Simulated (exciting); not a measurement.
# LuSF: the S L₂,₃ edge from the Bethe–Salpeter equation

Wanted: the near-edge spectrum and the bound core excitons at the S L₂,₃ edge of LuSF.

Calculated with exciting sodium; X-ray absorption, core-level Bethe-Salpeter equation, exchange and statically screened direct term, Tamm-Dancoff, all-electron LAPW+lo LDA.

**1. Set-up**

Symmetry: R-3m, No. 166, trigonal system. Conventional cell: a = 3.975 Å, b = 3.975 Å, c = 24.629 Å, α = 90.00°, β = 90.00°, γ = 120.00°. Lu has 6 S at 2.70 Å nearest. Nearest to Lu lie 6 F at 2.29 Å and 2 S at 2.68 Å. Nearest to S lie 4 Lu at 2.68 to 2.70 Å. Nearest to F lie 3 Lu at 2.29 Å and 3 F at 2.29 Å. Farther neighbours and most contacts between anions are not listed.

Coordinates:

```xyz
6
Lattice="1.9873 1.1474 8.2097 -1.9873 1.1474 8.2097 0.0000 -2.2947 8.2097" Properties=species:S:1:pos:R:3 pbc="T T T"
Lu    0.0000    0.0000    0.0000
Lu    0.0000    0.0000   12.3145
S     0.0000    0.0000   14.9966
S     0.0000    0.0000    9.6324
F     0.0000    0.0000   20.5086
F     0.0000    0.0000    4.1204
```

Differences between curves are given as r.m.s. difference over r.m.s. height.

**2. Ground state**

The species files are the program's own, with muffin-tin radii set in the input.

The input, input.xml:

```
<input>
  <title>LuSF</title>
  <structure speciespath="." autormt="false" epslat="1.0e-5">
    <crystal>
      <basevect>3.7554527268 2.1682116428 15.5140215717</basevect>
      <basevect>-3.7554527268 2.1682116428 15.5140215717</basevect>
      <basevect>0.0000000000 -4.3364232854 15.5140215717</basevect>
    </crystal>
    <species speciesfile="Lu.xml" rmt="2.240">
      <atom coord="0.0000000000 0.0000000000 0.0000000000"/>
      <atom coord="0.5000000000 0.5000000000 0.5000000000"/>
    </species>
    <species speciesfile="S.xml" rmt="2.300">
      <atom coord="0.6089000000 0.6089000000 0.6089000000"/>
      <atom coord="0.3911000000 0.3911000000 0.3911000000"/>
    </species>
    <species speciesfile="F.xml" rmt="1.966">
      <atom coord="0.8327000000 0.8327000000 0.8327000000"/>
      <atom coord="0.1673000000 0.1673000000 0.1673000000"/>
    </species>
  </structure>
  <groundstate do="fromscratch" xctype="LDA_PW" ngridk="3 3 3" rgkmax="7" gmaxvr="14" nempty="8" swidth="0.001" maxscl="100" epsengy="1e-5"/>
</input>
```

On the command line:

```bash
> OMP_NUM_THREADS=1 mpirun -n 4 exciting
```

Log:

```text
EXCITING SODIUM started
********************************************************************************
* Ground-state run starting from atomic densities                              *
********************************************************************************
+ Starting initialization                                                      +
 Lattice vectors (cartesian) :
      3.7554527268      2.1682116428     15.5140215717
     -3.7554527268      2.1682116428     15.5140215717
      0.0000000000     -4.3364232854     15.5140215717
 Reciprocal lattice vectors (cartesian) :
      0.8365416588      0.4829775519      0.1350001412
     -0.8365416588      0.4829775519      0.1350001412
     -0.0000000000     -0.9659551038      0.1350001412
 Unit cell volume                           :     757.9483519882
 Brillouin zone volume                      :       0.3272653246
 Species :    1 (Lu)
     parameters loaded from                 :    Lu.xml
     name                                   :    lutetium
     nuclear charge                         :     -71.00000000
     electronic charge                      :      71.00000000
     atomic mass                            :  318945.32950000
     muffin-tin radius                      :       2.24000000
     # of radial points in muffin-tin       :     600
     atomic positions (lattice) :
       1 :   0.00000000  0.00000000  0.00000000
       2 :   0.50000000  0.50000000  0.50000000
 Species :    2 (S)
     parameters loaded from                 :    S.xml
     name                                   :    sulphur
     nuclear charge                         :     -16.00000000
     electronic charge                      :      16.00000000
     atomic mass                            :   58452.74216000
     muffin-tin radius                      :       2.30000000
     # of radial points in muffin-tin       :     300
     atomic positions (lattice) :
       1 :   0.60890000  0.60890000  0.60890000
       2 :   0.39110000  0.39110000  0.39110000
 Species :    3 (F)
     parameters loaded from                 :    F.xml
     name                                   :    fluorine
     nuclear charge                         :      -9.00000000
     electronic charge                      :       9.00000000
     atomic mass                            :   34631.97043000
     muffin-tin radius                      :       1.96600000
     # of radial points in muffin-tin       :     250
     atomic positions (lattice) :
       1 :   0.83270000  0.83270000  0.83270000
       2 :   0.16730000  0.16730000  0.16730000
 Total number of atoms per unit cell        :       6
 Spin treatment                             :    spin-unpolarised
 Number of Bravais lattice symmetries       :      12
 Number of crystal symmetries               :      12
 k-point grid                               :       3    3    3
 Total number of k-points                   :       6
 k-point set is reduced with crystal symmetries
 R^MT_min * |G+k|_max (rgkmax)              :       7.00000000
 Species with R^MT_min                      :       3 (F)
 Maximum |G+k| for APW functions            :       3.56052899
 Maximum |G| for potential and density      :      14.00000000
 G-vector grid sizes                        :      72    72    72
 Total number of G-vectors                  :   35091
 Maximum angular momentum used for
     APW functions                          :       8
     computing H and O matrix elements      :       8
     potential and density                  :       8
     inner part of muffin-tin               :       2
 Total nuclear charge                       :    -192.00000000
 Total electronic charge                    :     192.00000000
 Total core charge                          :     116.00000000
 Total valence charge                       :      76.00000000
 Number of empty states                     :       8
 Total number of valence states             :      47
 Maximum Hamiltonian size                   :     657
 Maximum number of plane-waves              :     599
 Total number of local-orbitals             :      58
 Exchange-correlation type                  :       3
     Perdew-Wang, Phys. Rev. B 45, 13244 (1992)
 Smearing scheme                            :    Gaussian
 Smearing width                             :       0.00100000
 Using multisecant Broyden potential mixing
+ Ending initialization                                                        +
********************************************************************************
* Groundstate module started                                                   *
********************************************************************************
 Output level for this task is set to normal
+ Self-consistent loop started                                                 +
 Density and potential initialised from atomic data
+ SCF iteration number :    1                                                  +
 Total energy                               :    -30120.85623263
 _______________________________________________________________
 Fermi energy                               :         0.18670325
 Kinetic energy                             :     33493.95172602
 Coulomb energy                             :    -62959.14496472
 Exchange energy                            :      -637.25032603
 Correlation energy                         :       -18.41266790
 DOS at Fermi energy (states/Ha/cell)       :         0.00000000
 Electron charges :
     core                                   :       116.00000000
     core leakage                           :         0.00015823
     valence                                :        76.00000000
     interstitial                           :         7.42206965
     charge in muffin-tin spheres :
                  atom     1    Lu          :        67.90047047
                  atom     2    Lu          :        67.84578543
                  atom     3     S          :        15.18282892
                  atom     4     S          :        15.18282892
                  atom     5     F          :         9.23300831
                  atom     6     F          :         9.23300831
     total charge in muffin-tins            :       184.57793035
     total charge                           :       192.00000000
 Estimated fundamental gap                  :         0.12724090
        valence-band maximum at    1      0.0000  0.0000  0.0000
     conduction-band minimum at    3      0.3333  0.3333  0.0000
[... further iterations ...]
| Convergence targets achieved. Performing final SCF iteration                 +
 Total energy                               :    -30139.82751795
 _______________________________________________________________
 Fermi energy                               :         0.19404847
 Kinetic energy                             :     33477.75988650
 Coulomb energy                             :    -62962.16420351
 Exchange energy                            :      -637.02632628
 Correlation energy                         :       -18.39687466
 DOS at Fermi energy (states/Ha/cell)       :         0.00000000
 Electron charges :
     core                                   :       116.00000000
     core leakage                           :         0.00015808
     valence                                :        76.00000000
     interstitial                           :         8.02924129
     charge in muffin-tin spheres :
                  atom     1    Lu          :        68.08399465
                  atom     2    Lu          :        68.04672395
                  atom     3     S          :        14.89989512
                  atom     4     S          :        14.89989512
                  atom     5     F          :         9.02012493
                  atom     6     F          :         9.02012493
     total charge in muffin-tins            :       183.97075871
     total charge                           :       192.00000000
 Estimated fundamental gap                  :         0.09231619
        valence-band maximum at    1      0.0000  0.0000  0.0000
     conduction-band minimum at    3      0.3333  0.3333  0.0000
+ Self-consistent loop stopped                                                 +
 STATE.OUT is written
********************************************************************************
* Groundstate module stopped                                                   *
********************************************************************************
 Total time spent (seconds)                 :        64.89
- CAUTION! Warnings have been written in file WARNING.OUT !                    -
| EXCITING SODIUM stopped                                                      =
```

Elapsed: 66 s, on 4 MPI ranks of Arm Neoverse V2, shared host.

The warnings file holds hints only, no warning.

The mesh shows a gap of 2.51 eV. Core levels (Dirac, from the valence top):

```csv
atom,level,energy (eV)
S,1s1/2,-2388.8
S,2s1/2,-202.8
S,2p1/2,-149.4
S,2p3/2,-148.1
```

**3. A richer basis for the empty states**

Each species file gets more local orbitals, built from u and its energy derivative at 0.15 Ha and u at 0.9 Ha.

input.xml is that of step 2.

The input, SPECIES.xml, added lines:

```
<lo l="L">  <!-- L = 0, 1, 2, and 3 from Cs on -->
  <wf matchingOrder="0" trialEnergy="0.1500" searchE="false"/>
  <wf matchingOrder="1" trialEnergy="0.1500" searchE="false"/>
  <wf matchingOrder="0" trialEnergy="0.9000" searchE="false"/>
</lo>
```

On the command line:

```bash
> OMP_NUM_THREADS=1 mpirun -n 4 exciting
```

Log:

```text
EXCITING SODIUM started
********************************************************************************
* Ground-state run starting from atomic densities                              *
********************************************************************************
+ Starting initialization                                                      +
[... lattice and species ...]
 Spin treatment                             :    spin-unpolarised
 Number of Bravais lattice symmetries       :      12
[...]
+ Self-consistent loop stopped                                                 +
 STATE.OUT is written
********************************************************************************
* Groundstate module stopped                                                   *
********************************************************************************
 Total time spent (seconds)                 :        76.02
- CAUTION! Warnings have been written in file WARNING.OUT !                    -
| EXCITING SODIUM stopped                                                      =
[key lines of the parts left out:]
Total energy                               :    -30139.83016687
Fermi energy                               :         0.19440450
```

Elapsed: 78 s, on 4 MPI ranks.

Against the first ground state the total energy moves by -12 meV an atom and the gap by 0.00 eV.

[end of part 1 of 3]

[Banner, clock and machine lines of the logs are left out without a mark of their own.]

[Logs are printed without paths, hosts, clocks, repeated set-up lines and the standing remarks that a program may print on its own settings, such as how far it seeks lower states.]

[Hosts, paths, dates, database ids (printed as entryN), source tags and the programs' standing remarks are cut or masked in the printed files.]
